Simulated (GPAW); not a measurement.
Entries from a set of simulations; values are calculated unless marked as measured.

```json
{"subject": "STM contrast on 1T-TaS2 monolayer", "lattice_ang": [[3.3794, 0.0, 0.0], [-1.6897, 2.9266, 0.0], [0.0, 0.0, 17.0717]], "atoms": [["S", 0.6667, 0.3333, 0.41], ["Ta", 0.0, 1.0, 0.5], ["S", 0.3333, 0.6667, 0.59]], "method": "GPAW, PAW setups; slab in vacuum (and 1 further level or step)", "program": "GPAW 26.7.0", "settings_of_one_run": "mode pw, cutoff 400 eV, PBE, k mesh (9, 9), fermi-dirac smearing, smearing width 0.05 eV, nbands 160, dipole on, probe 4.8 Å, height 4 Å, vac 7 Å, STM (-2, -1, 1.5) V", "cost": "3 runs, 3.5 min in all on 1 thread of Arm Neoverse V2, shared host (the runs of this entry)", "notes": "The cell holds an odd number of electrons, so without spin polarisation it must come out metallic and without a moment, whatever its true state. The layer’s cell and atoms come from the relaxation; spin-orbit coupling and temperature are left out.", "results": {"work_function_both_faces": "5.16 eV", "dipole_along_the_normal": "1.3e-4 e Å", "corrugation_at_minus_2_v": "0.270 Å", "corrugation_at_minus_1_v": "0.403 Å", "corrugation_at_1p5_v": "0.0906 Å"}}
```

[Logs are printed without paths, hosts, clocks, repeated set-up lines and the standing remarks that a program may print on its own settings, such as how far it seeks lower states.]

[Hosts, paths, dates, database ids (printed as entryN), source tags and the programs' standing remarks are cut or masked in the printed files.]
